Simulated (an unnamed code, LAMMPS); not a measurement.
# A ladder of settings on liquid mixture of hexane and H2O at 300 K (232 atoms), part 2 of 4

Aim: see how far forces, energy, pressure and gap of liquid mixture of hexane and H2O at 300 K (232 atoms) move when the settings change, and what each change costs. A setting counts as converged where the r.m.s. difference of forces stays under 1 % of the r.m.s. force.

unnamed code; Kohn-Sham DFT, PBE+D4, PAW (set soft_2), plane waves.

The cell: 66 C, 162 H and 4 O. The network of contacts between molecules at the start is that of the classical potential that made the cell. The density was typed from a rule of thumb and may lie off the real one at this temperature. Only the Γ point is sampled in the main run, in a cell whose shortest periodic width is 14 Å.

So far. Step 3 (Plane-wave single point): The r.m.s. force component of 0.89 eV/Å and the pressure of 2.0 GPa set the scale for the differences below.

### 4. Charge +1 (smearing 0.025 eV, spin polarised)

One electron is taken out with the atoms held, which probes the frontier levels; spin is allowed. Besides, the occupations change to fermi-dirac smearing of 0.025 eV.

Contents of input.yaml:

```yaml
crystal:
  lattice:
    - [13.5822, 0.0, 0.0]
    - [0.0, 13.5822, 0.0]
    - [0.0, 0.0, 13.5822]
  atoms:
    [... the 232 atom lines of step 3 ...]
total_charge: 1
kpoints:
  mp_grid: { grid: [1, 1, 1] }
hamiltonian:
  xc: pbe
  dispersion: d4
scf:
  occupations: { method: fermi_dirac, width: 0.025 }
  lower_state_search: "off"
output:
  forces: true
  stress: true
  populations: true
  dos:
    method: { smearing: { sigma: 0.1 } }
    de: 0.1
    projected: { site_lists: { C: [C], H: [H], O: [O] } }
  eigenvalues: true
  write_density: true
  write_potential: true
  volumetric_format: npy
magnetization:
  spin_polarized: true
```

Command:

```bash
$ dft run input.yaml --threads 8 --pin off --max-ram 15872MiB --backend cpu --events-out ev --progress --plain --runs-dir out
```

Numbers of over 12 decimals in the logs are rounded to 6 here.

Output:

```text
[...]
Crystal: 232 atoms, lattice volume = 2505.592 Å³
Basis set: ecut = 420 eV, 49029 PW (Γ), exchange–correlation on 192×192×192 points (8 copies of the dense FFT grid, shifted against one another)
Bands: 457, of which v1, the nominal top of the filled ones, is band 225 counted from 1 (224 counted from 0)
Symmetry: 1 space group operations
[...]
k-points: 1
[...]
SCF iter   1: F=—  HF=-21582.533586 eV  |F-HF|=—  |Δ(HF+E_count)|=         —  Δρ=5.55e-2 (↑5.55e-2 ↓5.55e-2)  dr2=3.92e2  dr2_m=0.00e0  M=0.000 μB ∫|m|=0.000 μB  β_m=0.30  ethr=3.10e-3  ⟨swp⟩=6.0  Hψ=2199  notcnv=0  defer=86
[...]
spin=Collinear: Resta preconditioning applied to the charge; magnetization (m = ρ↑ − ρ↓) channel mixes plain (no charge-response kernel on spin).
SCF iter   2: F=—  HF=-21488.428124 eV  |F-HF|=—  |Δ(HF+E_count)|=    9.41e1  Δρ=3.43e-2 (↑3.43e-2 ↓3.43e-2)  dr2=1.32e2  dr2_m=0.00e0  M=0.000 μB ∫|m|=0.000 μB  β_m=0.49  ethr=3.10e-3  ⟨swp⟩=3.0  Hψ=761  notcnv=0  defer=225
SCF iter   3: F=—  HF=-21450.974870 eV  |F-HF|=—  |Δ(HF+E_count)|=    3.75e1  Δρ=1.78e-2 (↑1.78e-2 ↓1.78e-2)  dr2=3.11e1  dr2_m=0.00e0  M=0.000 μB ∫|m|=0.000 μB  β_m=0.46  ethr=3.10e-3  ⟨swp⟩=6.0  Hψ=973  notcnv=0  defer=226
[...]
SCF iter  59: F=-21442.609155 eV  HF=-21442.609155 eV  |F-HF|=7.41e-9  |Δ(HF+E_count)|=  3.57e-10  Δρ=3.33e-7 (↑1.30e-7 ↓3.33e-7)  dr2=8.72e-9  dr2_m=9.01e-10  M=0.591 μB ∫|m|=0.635 μB  β_m=0.34  ethr=1.00e-12  ⟨swp⟩=5.0  Hψ=2964  notcnv=0
SCF iter  60: F=-21442.609155 eV  HF=-21442.609155 eV  |F-HF|=2.14e-9  |Δ(HF+E_count)|=  1.06e-10  Δρ=2.01e-7 (↑8.41e-8 ↓2.01e-7)  dr2=2.60e-9  dr2_m=3.67e-10  M=0.591 μB ∫|m|=0.635 μB  ethr=1.00e-12  ⟨swp⟩=5.0  Hψ=2999  notcnv=0
SCF 1 converged in 60 iterations: F = -21442.609155 eV  dr2 = 2.60e-9
[...]
SCF converged after 60 iterations
Magnetization: 0.5912 μB (224.7956 up, 224.2044 down)
Absolute magnetization: 0.6350 μB (∫|ρ↑−ρ↓|, with the PAW one-centre terms)
[...]
Per-site moments (μB) at R_I (Å): [(0.00365099, 0.449584), (0.00712053, 0.447346), (0.00859916, 0.431548), (0.00905055, 0.452648), (0.00609723, 0.441114), [...]
Free energy (F): -21442.609155 eV
[...]
Internal energy: -21442.529895 eV  (E = F + TS)
E sigma→0 (E₀):  -21442.569525 eV
Entropy (-TS):   -0.079261 eV (-0.342 meV/atom)
Fermi energy:    -3.222160 eV
[...]
Σ components = -21442.609155   (vs F -21442.609155, Δ=0.00e0)
--- Forces (eV/Å), atoms counted from 1 ---
  atom   1  C      0.94422217     0.14017026     0.53832140
  atom   2  C     -0.97927474    -0.22166796    -0.13681693
  atom   3  C      0.68976733     2.09898102    -1.80214170
  atom   4  C      1.42158011    -1.87212019    -0.60271945
[...]
atom 232  H     -0.69997764    -0.53351527     0.18910317
  max |Σ_I F_I| component: 1.33e-5 eV/Å
--- Stress (GPa, compression-positive) ---
        2.259182      -0.552009      -0.382416
       -0.552008       1.605144      -0.296413
       -0.382416      -0.296413       2.633906
  P = ⅓ Tr σ = 2.1661 GPa (21.661 kbar)
--- Band table (eV) ---
[...]
--- Löwdin populations: 232 sites ---
  site symbol       q [e]    m [muB]
     0      C      4.4266     0.0150
     1      C      4.2552     0.0272
     2      C      4.2585     0.0370
[...]
231      H      0.6008    -0.0002
  spilling = 0.012981 (of n_electrons = 449.000000)
```

The job ended after 95 s (8 threads of Intel Xeon Platinum 8488C (Sapphire Rapids), shared host; peak memory 6 GiB).

The program notes that spin was on with no starting moments.

Keys that differ from the reference: magnetization.spin_polarized = true, scf.lower_state_search = "off", scf.occupations.method = "fermi_dirac", scf.occupations.width = 0.025 and total_charge = 1.

Forces differ from the reference by 83 meV/Å r.m.s., 9.4 % of their size. It took 5.2 times the reference's time (shared host, so rough). The charged cell sits on a uniform background, and 10 levels, counted over both spins, are partly filled, with a moment of 0.59 μB; smearing, self-interaction or a start without moments can each leave the charge so.

Numbers from this run:

```
free energy                             : -21442.6092 eV
free energy per atom                    : -92.4250 eV/atom
SCF cycles                              : 60
pressure                                : 2.166 GPa
r.m.s. force component                  : 0.8709 eV/Å
longest force                           : 4.084 eV/Å
Fermi energy                            : -3.222 eV
levels partly filled by over 2 per cent : 10
total moment                            : 0.5912 μB
absolute moment                         : 0.635 μB
spilling of the projection              : 0.01298
```

Length of the force by element:

| element | coordination | atoms | mean length of the force (eV/Å) | spread | least | most |
| --- | --- | --- | --- | --- | --- | --- |
| C | all | 66 | 1.88 | 0.717 | 0.523 | 3.57 |
| H | all | 162 | 1.06 | 0.684 | 0.0657 | 4.08 |
| O | all | 4 | 0.942 | 0.167 | 0.694 | 1.14 |

Löwdin charges by element (they lack the spilled electrons, 0.025 e an atom on average):

| element | coordination | atoms | mean charge (e) | spread | least | most |
| --- | --- | --- | --- | --- | --- | --- |
| C | all | 66 | -0.322 | 0.0961 | -0.497 | -0.224 |
| H | all | 162 | 0.190 | 0.0507 | 0.133 | 0.414 |
| O | all | 4 | -0.682 | 0.0116 | -0.697 | -0.665 |

Density of states as counts of states in windows of 1 eV (from the Fermi level), total and the larger projections:

| from (eV) | to (eV) | total up | total down | C p | H s | C s | O p |
| --- | --- | --- | --- | --- | --- | --- | --- |
| -10 | -9 | 1.9 | 1.8 | 0.9 | 1.1 | 1.7 | 0.0 |
| -9 | -8 | 9.3 | 9.4 | 4.1 | 5.7 | 8.6 | 0.0 |
| -8 | -7 | 16.5 | 16.5 | 10.2 | 11.3 | 10.8 | 0.0 |
| -7 | -6 | 8.1 | 8.1 | 3.7 | 5.3 | 3.0 | 3.8 |
| -6 | -5 | 6.0 | 6.0 | 6.7 | 3.3 | 0.1 | 1.7 |
| -5 | -4 | 19.1 | 19.0 | 27.0 | 9.8 | 0.3 | 0.0 |
| -4 | -3 | 26.1 | 26.2 | 36.3 | 13.0 | 0.4 | 1.5 |
| -3 | -2 | 25.7 | 25.7 | 33.0 | 13.6 | 0.6 | 3.3 |
| -2 | -1 | 36.3 | 36.2 | 44.2 | 25.3 | 0.4 | 1.9 |
| -1 | 0 | 38.5 | 37.9 | 44.2 | 23.8 | 0.4 | 7.6 |
| 0 | 1 | 0.5 | 1.3 | 1.2 | 0.3 | 0.0 | 0.2 |
| 1 | 5 | 0.0 | 0.0 | 0.0 | 0.0 | 0.0 | 0.0 |

Between -19 and -10 eV lie 74 more states.

The levels nearest the highest filled one (over half full), pooled over k-points and spins:

| level less the highest filled one (eV) | occupation |
| --- | --- |
| -0.039 | 0.934 |
| -0.03 | 0.908 |
| -0.0298 | 0.907 |
| -0.0188 | 0.863 |
| -0.0111 | 0.823 |
| 0 | 0.748 |
| 5.48 | 0 |
| 5.48 | 0 |
| 6.03 | 0 |
| 6.03 | 0 |
| 6.07 | 0 |
| 6.07 | 0 |

Spin density in the ac plane at fractional y = 0.137, with atoms of H and C and O within 0.2 Å of it.

Values in units of 1e-2 e/Å³, 13 rows by 16 columns, each cell a mean:
```
0.0 0.0 0.0 0.0 0.0 0.1 0.1 0.0 0.0 0.0 0.0 0.0 0.0 0.0 0.0 0.0
0.0 0.0 0.0 0.0 0.0 0.0 0.0 0.0 0.0 0.2 0.2 0.0 0.0 0.0 0.1 0.0
0.0 0.0 0.0 0.0 0.0 0.0 0.0 0.0 0.0 0.6 0.0 0.0 0.0 0.0 0.0 0.0
0.0 0.0 0.0 0.0 0.0 0.0 0.0 0.0 0.0 0.0 0.0 0.0 0.2 0.0 0.0 0.0
0.0 0.0 0.0 0.0 0.1 0.4 0.2 0.0 0.0 0.0 0.0 0.0 0.0 0.0 0.0 0.0
0.0 0.0 0.0 0.0 0.0 0.6 0.9 0.0 0.0 0.0 0.0 0.0 0.0 0.0 0.0 0.0
0.0 0.0 0.0 0.0 0.1 1.1 0.2 0.0 0.0 0.0 0.0 0.0 0.0 0.0 0.0 0.0
0.0 0.0 0.0 0.0 0.0 0.2 0.1 0.0 0.0 0.0 0.0 0.0 0.0 0.0 0.0 0.0
0.1 0.0 0.0 0.0 0.0 0.0 0.0 0.0 0.0 0.0 0.0 0.0 0.0 0.0 0.0 0.1
0.1 0.0 0.0 0.0 0.0 0.0 0.0 0.0 0.0 0.0 0.0 0.0 0.0 0.0 0.0 0.1
0.2 0.1 0.0 0.0 0.0 0.0 0.0 0.0 0.0 0.0 0.0 0.0 0.0 0.0 0.0 0.0
0.0 0.0 0.0 0.0 0.0 0.0 0.0 0.0 0.0 0.0 0.0 0.3 0.1 0.0 0.0 0.0
0.0 0.0 0.0 0.0 0.0 0.0 0.0 0.0 0.0 0.0 0.0 0.0 0.0 0.0 0.0 0.0
```
Columns run along a (13.6 Å), rows up along c (13.6 Å). Atoms in or near the plane, at fractional coordinates: H at (0.70, 0.29), H at (0.59, 0.22), H at (0.71, 0.10), C at (0.98, 0.23), H at (0.05, 0.18), H at (0.88, 0.40), C at (0.37, 0.60), H at (0.30, 0.64), H at (0.23, 0.33), H at (0.40, 0.12), H at (0.80, 0.77), H at (0.94, 0.90), O at (0.60, 0.83), H at (0.66, 0.79).

Valence density in the ac plane at fractional y = 0.137, with atoms of H and C and O within 0.2 Å of it. It is the smooth field of the valence electrons, not physical close to the nuclei.

Ten steps, logarithmic in the rise over the least value, from '0' (0.0 e/Å³) to '9' (5.3 e/Å³), each cell a mean:
```
000001111124677653100000000000000111211
100011111024675543100123211000001345653
100011100012443211001357642100113588863
100000000000101000002589974210113689752
000000000000000000002479876322344455421
000000000000000000001234444346665221100
000000000001111111100001111357764210000
000000000013543332100000000235542100000
000000000125777654210000000011111100000
110000000124577764200000000000011111001
432100000123567643100000000000001111123
442100000235676531000000000000000011123
221000000235676421000000000000000122222
222210001124554321001110000000001355432
566521012444432110000110001000002366544
677531125665554210000000112221001233345
665311023555566310000012345652100011245
764210001222333210000135666652100012467
776310000000011100000247765432100013577
666420000001112331100123444443100012345
233210000123345663100001134664210000112
000000001245667763100000024664200000000
000001111134677642100000012332100000000
000001111123577642100000000000000000000
```
Columns run along a (13.6 Å), rows up along c (13.6 Å). Atoms in or near the plane, at fractional coordinates: H at (0.70, 0.29), H at (0.59, 0.22), H at (0.71, 0.10), C at (0.98, 0.23), H at (0.05, 0.18), H at (0.88, 0.40), C at (0.37, 0.60), H at (0.30, 0.64), H at (0.23, 0.33), H at (0.40, 0.12), H at (0.80, 0.77), H at (0.94, 0.90), O at (0.60, 0.83), H at (0.66, 0.79).

### 5. Functional r2SCAN+D4 (500 eV)

The meta-GGA r2SCAN uses the kinetic energy density as well as the density and its gradient. Besides, the parameters of the dispersion term change with the functional and the cutoff goes from 420 to 500 eV.

This step: Kohn-Sham DFT, r2SCAN+D4, PAW (set soft_2), plane waves (unnamed code).

input.yaml, the sections that differ from step 4:

```yaml
hamiltonian:
  xc: r2scan
  dispersion: d4
scf:
  occupations: { method: fixed }
output:
  forces: true
  stress: true
  populations: intrinsic
  dos:
    method: { smearing: { sigma: 0.1 } }
    de: 0.1
    projected: { site_lists: { C: [C], H: [H], O: [O] } }
  eigenvalues: true
# crystal, kpoints: as in step 4
# total_charge: removed
# magnetization: removed
```

Output:

```text
[...]
Crystal: 232 atoms, lattice volume = 2505.592 Å³
Basis set: ecut = 500 eV, 63581 PW (Γ), exchange–correlation on 400×400×400 points (64 copies of the dense FFT grid, shifted against one another)
Bands: 457, of which v1, the nominal top of the filled ones, is band 225 counted from 1 (224 counted from 0)
Symmetry: 1 space group operations
[...]
k-points: 1
[...]
SCF iter   1: F=—  HF=-21508.547747 eV  |F-HF|=—  |Δ(HF+E_count)|=         —  Δρ=4.93e-3  dr2=5.26e-1  dr2_τ=1.60e1  ethr=1.77e-3  ⟨swp⟩=5.0  Hψ=1604  notcnv=0  defer=230
[...]
SCF iter   9: F=—  HF=-21504.654205 eV  |F-HF|=—  |Δ(HF+E_count)|=   1.76e-6  Δρ=2.23e-6  dr2=1.29e-7  dr2_τ=1.45e-8  ethr=2.22e-11  ⟨swp⟩=19.0  Hψ=3948  notcnv=0
SCF iter  10: F=-21504.654205 eV  HF=-21504.654205 eV  |F-HF|=2.52e-9  |Δ(HF+E_count)|=   1.41e-7  Δρ=8.51e-7  dr2=1.58e-8  dr2_τ=1.97e-9  ethr=2.22e-11  ⟨swp⟩=6.0  Hψ=1666  notcnv=0
SCF 1 converged in 10 iterations: F = -21504.654205 eV  dr2 = 1.58e-8
[...]
SCF converged after 10 iterations
Free energy (F): -21504.654205 eV
[...]
Internal energy: -21504.654205 eV  (E = F + TS)
E sigma→0 (E₀):  -21504.654205 eV
Fermi energy:    -3.251694 eV
[...]
Σ components = -21504.654205   (vs F -21504.654205, Δ=0.00e0)
--- Forces (eV/Å), atoms counted from 1 ---
  atom   1  C      1.20765101     0.25074994     0.54288524
  atom   2  C     -1.21850396    -0.54203663     0.00833448
  atom   3  C      0.98733651     2.62834845    -1.96328032
  atom   4  C      1.39864824    -2.46747149    -0.59627914
[...]
atom 232  H     -1.10929127    -0.41573301     0.47268443
  max |Σ_I F_I| component: 1.80e-4 eV/Å
--- Stress (GPa, compression-positive) ---
        0.860882      -0.566238      -0.439819
       -0.566238       0.084982      -0.278625
       -0.439819      -0.278624       1.509284
  P = ⅓ Tr σ = 0.8184 GPa (8.184 kbar)
--- Band table (eV) ---
[...]
--- intrinsic populations: 232 sites ---
  site symbol       q [e]
     0      C      4.4889
     1      C      4.3132
     2      C      4.3177
[...]
231      H      0.6018
  spilling = 0.000000 (of n_electrons = 450.000000)
```

It took 40 s on 8 threads; peak memory 6.9 GiB; 5 min of CPU time.

Forces differ from the reference by 133 meV/Å r.m.s., 15 % of their size; the pressure by -1.2 GPa and the gap by +0.58 eV. It took 40 s and 10 cycles; the reference's time can't be set against it, since the two runs asked for unlike analyses.

### 6. Functional LDA (no dispersion)

LDA has no gradient correction and tends to overbind. Besides, the dispersion term is dropped.

This step: Kohn-Sham DFT, LDA, PAW (set soft_2), plane waves (unnamed code).

input.yaml, the sections that differ from step 5:

```yaml
hamiltonian:
  xc: lda
output:
  forces: true
  stress: true
  populations: true
  dos:
    method: { smearing: { sigma: 0.15 } }
    de: 0.1
    projected: { site_lists: { C: [C], H: [H], O: [O] } }
  eigenvalues: true
# crystal, kpoints, scf: as in step 5
```

Output:

```text
[...]
Crystal: 232 atoms, lattice volume = 2505.592 Å³
Basis set: ecut = 420 eV, 49029 PW (Γ)
Bands: 457, of which v1, the nominal top of the filled ones, is band 225 counted from 1 (224 counted from 0)
Symmetry: 1 space group operations
[...]
k-points: 1
[...]
SCF iter   1: F=—  HF=-20810.259120 eV  |F-HF|=—  |Δ(HF+E_count)|=         —  Δρ=8.10e-3  dr2=1.23e0  ethr=1.77e-3  ⟨swp⟩=5.0  Hψ=1592  notcnv=0  defer=230
[...]
SCF iter   9: F=—  HF=-20809.911671 eV  |F-HF|=—  |Δ(HF+E_count)|=   1.27e-6  Δρ=2.25e-6  dr2=1.75e-7  ethr=2.26e-10  ⟨swp⟩=2.0  Hψ=456  notcnv=0  defer=229
SCF iter  10: F=-20809.911671 eV  HF=-20809.911671 eV  |F-HF|=1.80e-8  |Δ(HF+E_count)|=   1.84e-7  Δρ=6.64e-7  dr2=1.46e-8  ethr=2.22e-11  ⟨swp⟩=18.0  Hψ=3678  notcnv=0
SCF 1 converged in 10 iterations: F = -20809.911671 eV  dr2 = 1.46e-8
[...]
SCF converged after 10 iterations
Free energy (F): -20809.911671 eV
[...]
Internal energy: -20809.911671 eV  (E = F + TS)
E sigma→0 (E₀):  -20809.911671 eV
Fermi energy:    -3.148266 eV
[...]
Σ components = -20809.911671   (vs F -20809.911671, Δ=0.00e0)
--- Forces (eV/Å), atoms counted from 1 ---
  atom   1  C      0.73647762     0.69320254     0.44107727
  atom   2  C     -1.24704361    -1.25678960     0.35284139
  atom   3  C      0.92280282     3.20702327    -2.22596299
  atom   4  C      1.20663118    -3.05957579    -0.53589600
[...]
atom 232  H     -0.41353672    -0.55247977    -0.02706986
  max |Σ_I F_I| component: 7.49e-5 eV/Å
--- Stress (GPa, compression-positive) ---
        1.442483      -0.445881      -0.316560
       -0.445881       0.716686      -0.312929
       -0.316560      -0.312929       1.452019
  P = ⅓ Tr σ = 1.2037 GPa (12.037 kbar)
--- Band table (eV) ---
[...]
--- Löwdin populations: 232 sites ---
  site symbol       q [e]
     0      C      4.4709
     1      C      4.2897
     2      C      4.2969
[...]
231      H      0.6036
  spilling = 0.011071 (of n_electrons = 450.000000)
```

Run time: 15 s. Hardware: 8 threads; peak memory 3.2 GiB.

Keys that differ from the reference: hamiltonian.dispersion removed and hamiltonian.xc = "lda".

Forces differ from the reference by 198 meV/Å r.m.s., 22 % of their size; the pressure by -0.85 GPa and the gap by -0.22 eV.

### 7. K-mesh 2×2×2

A denser mesh tests the sampling of the Brillouin zone.

This step: Kohn-Sham DFT, PBE+D4, PAW (set soft_2), plane waves (unnamed code).

Changes to input.yaml since step 6:

```diff
@@ -8,5 +8,6 @@
 kpoints:
-  mp_grid: { grid: [1, 1, 1] }
+  mp_grid: { grid: [2, 2, 2] }
 hamiltonian:
-  xc: lda
+  xc: pbe
+  dispersion: d4
 scf:
```

Output:

```text
[...]
Crystal: 232 atoms, lattice volume = 2505.592 Å³
Basis set: ecut = 420 eV, 49029 PW (Γ), exchange–correlation on 192×192×192 points (8 copies of the dense FFT grid, shifted against one another)
Bands: 457, of which v1, the nominal top of the filled ones, is band 225 counted from 1 (224 counted from 0)
Symmetry: 1 space group operations
[...]
k-points: 8
[...]
SCF iter   1: F=—  HF=-21445.832700 eV  |F-HF|=—  |Δ(HF+E_count)|=         —  Δρ=3.12e-3  dr2=4.49e-1  ethr=1.77e-3  ⟨swp⟩=5.0  Hψ=12752  notcnv=0  defer=1836
[...]
SCF iter   8: F=—  HF=-21445.816148 eV  |F-HF|=—  |Δ(HF+E_count)|=   3.69e-7  Δρ=5.42e-6  dr2=6.40e-7  ethr=6.78e-10  ⟨swp⟩=3.0  Hψ=3908  notcnv=0  defer=1839
SCF iter   9: F=-21445.816148 eV  HF=-21445.816148 eV  |F-HF|=1.99e-8  |Δ(HF+E_count)|=   1.70e-9  Δρ=1.46e-6  dr2=5.83e-8  ethr=2.22e-11  ⟨swp⟩=16.8  Hψ=31424  notcnv=0
SCF 1 converged in 9 iterations: F = -21445.816148 eV  dr2 = 5.83e-8
[...]
SCF converged after 9 iterations
Free energy (F): -21445.816148 eV
[...]
Internal energy: -21445.816148 eV  (E = F + TS)
E sigma→0 (E₀):  -21445.816148 eV
Fermi energy:    -2.970316 eV
[...]
Σ components = -21445.816148   (vs F -21445.816148, Δ=0.00e0)
--- Forces (eV/Å), atoms counted from 1 ---
  atom   1  C      1.13782210     0.34493310     0.51179003
  atom   2  C     -1.20243409    -0.67847292     0.06761175
  atom   3  C      0.91839284     2.68458559    -2.02236323
  atom   4  C      1.33579973    -2.47846920    -0.55258933
[...]
atom 232  H     -0.72297490    -0.52454056     0.21715597
  max |Σ_I F_I| component: 8.65e-5 eV/Å
--- Stress (GPa, compression-positive) ---
        2.117240      -0.551913      -0.399593
       -0.551912       1.382547      -0.263913
       -0.399593      -0.263913       2.646262
  P = ⅓ Tr σ = 2.0487 GPa (20.487 kbar)
--- Band table (eV; the first three rows and the last of 8) ---
[...]
--- Löwdin populations: 232 sites ---
  site symbol       q [e]
     0      C      4.4354
     1      C      4.2683
     2      C      4.2755
[...]
231      H      0.6024
  spilling = 0.012816 (of n_electrons = 450.000000)
```

It took 2.4 min on 8 threads; peak memory 12 GiB; 18 min of CPU time.

The program notes that it cut back its work space to fit the memory limit.

Forces differ from the reference by 0.42 meV/Å r.m.s., 0.047 % of their size, well within a tolerance of 1 %. It took 2.4 min and 9 cycles; the reference's time can't be set against it, since the two runs asked for unlike analyses.

(Part 2 of 4 ends here.)

[Logs are printed without paths, hosts, clocks, repeated set-up lines and the standing remarks that a program may print on its own settings, such as how far it seeks lower states.]

[Hosts, paths, dates, database ids (printed as entryN), source tags and the programs' standing remarks are cut or masked in the printed files.]
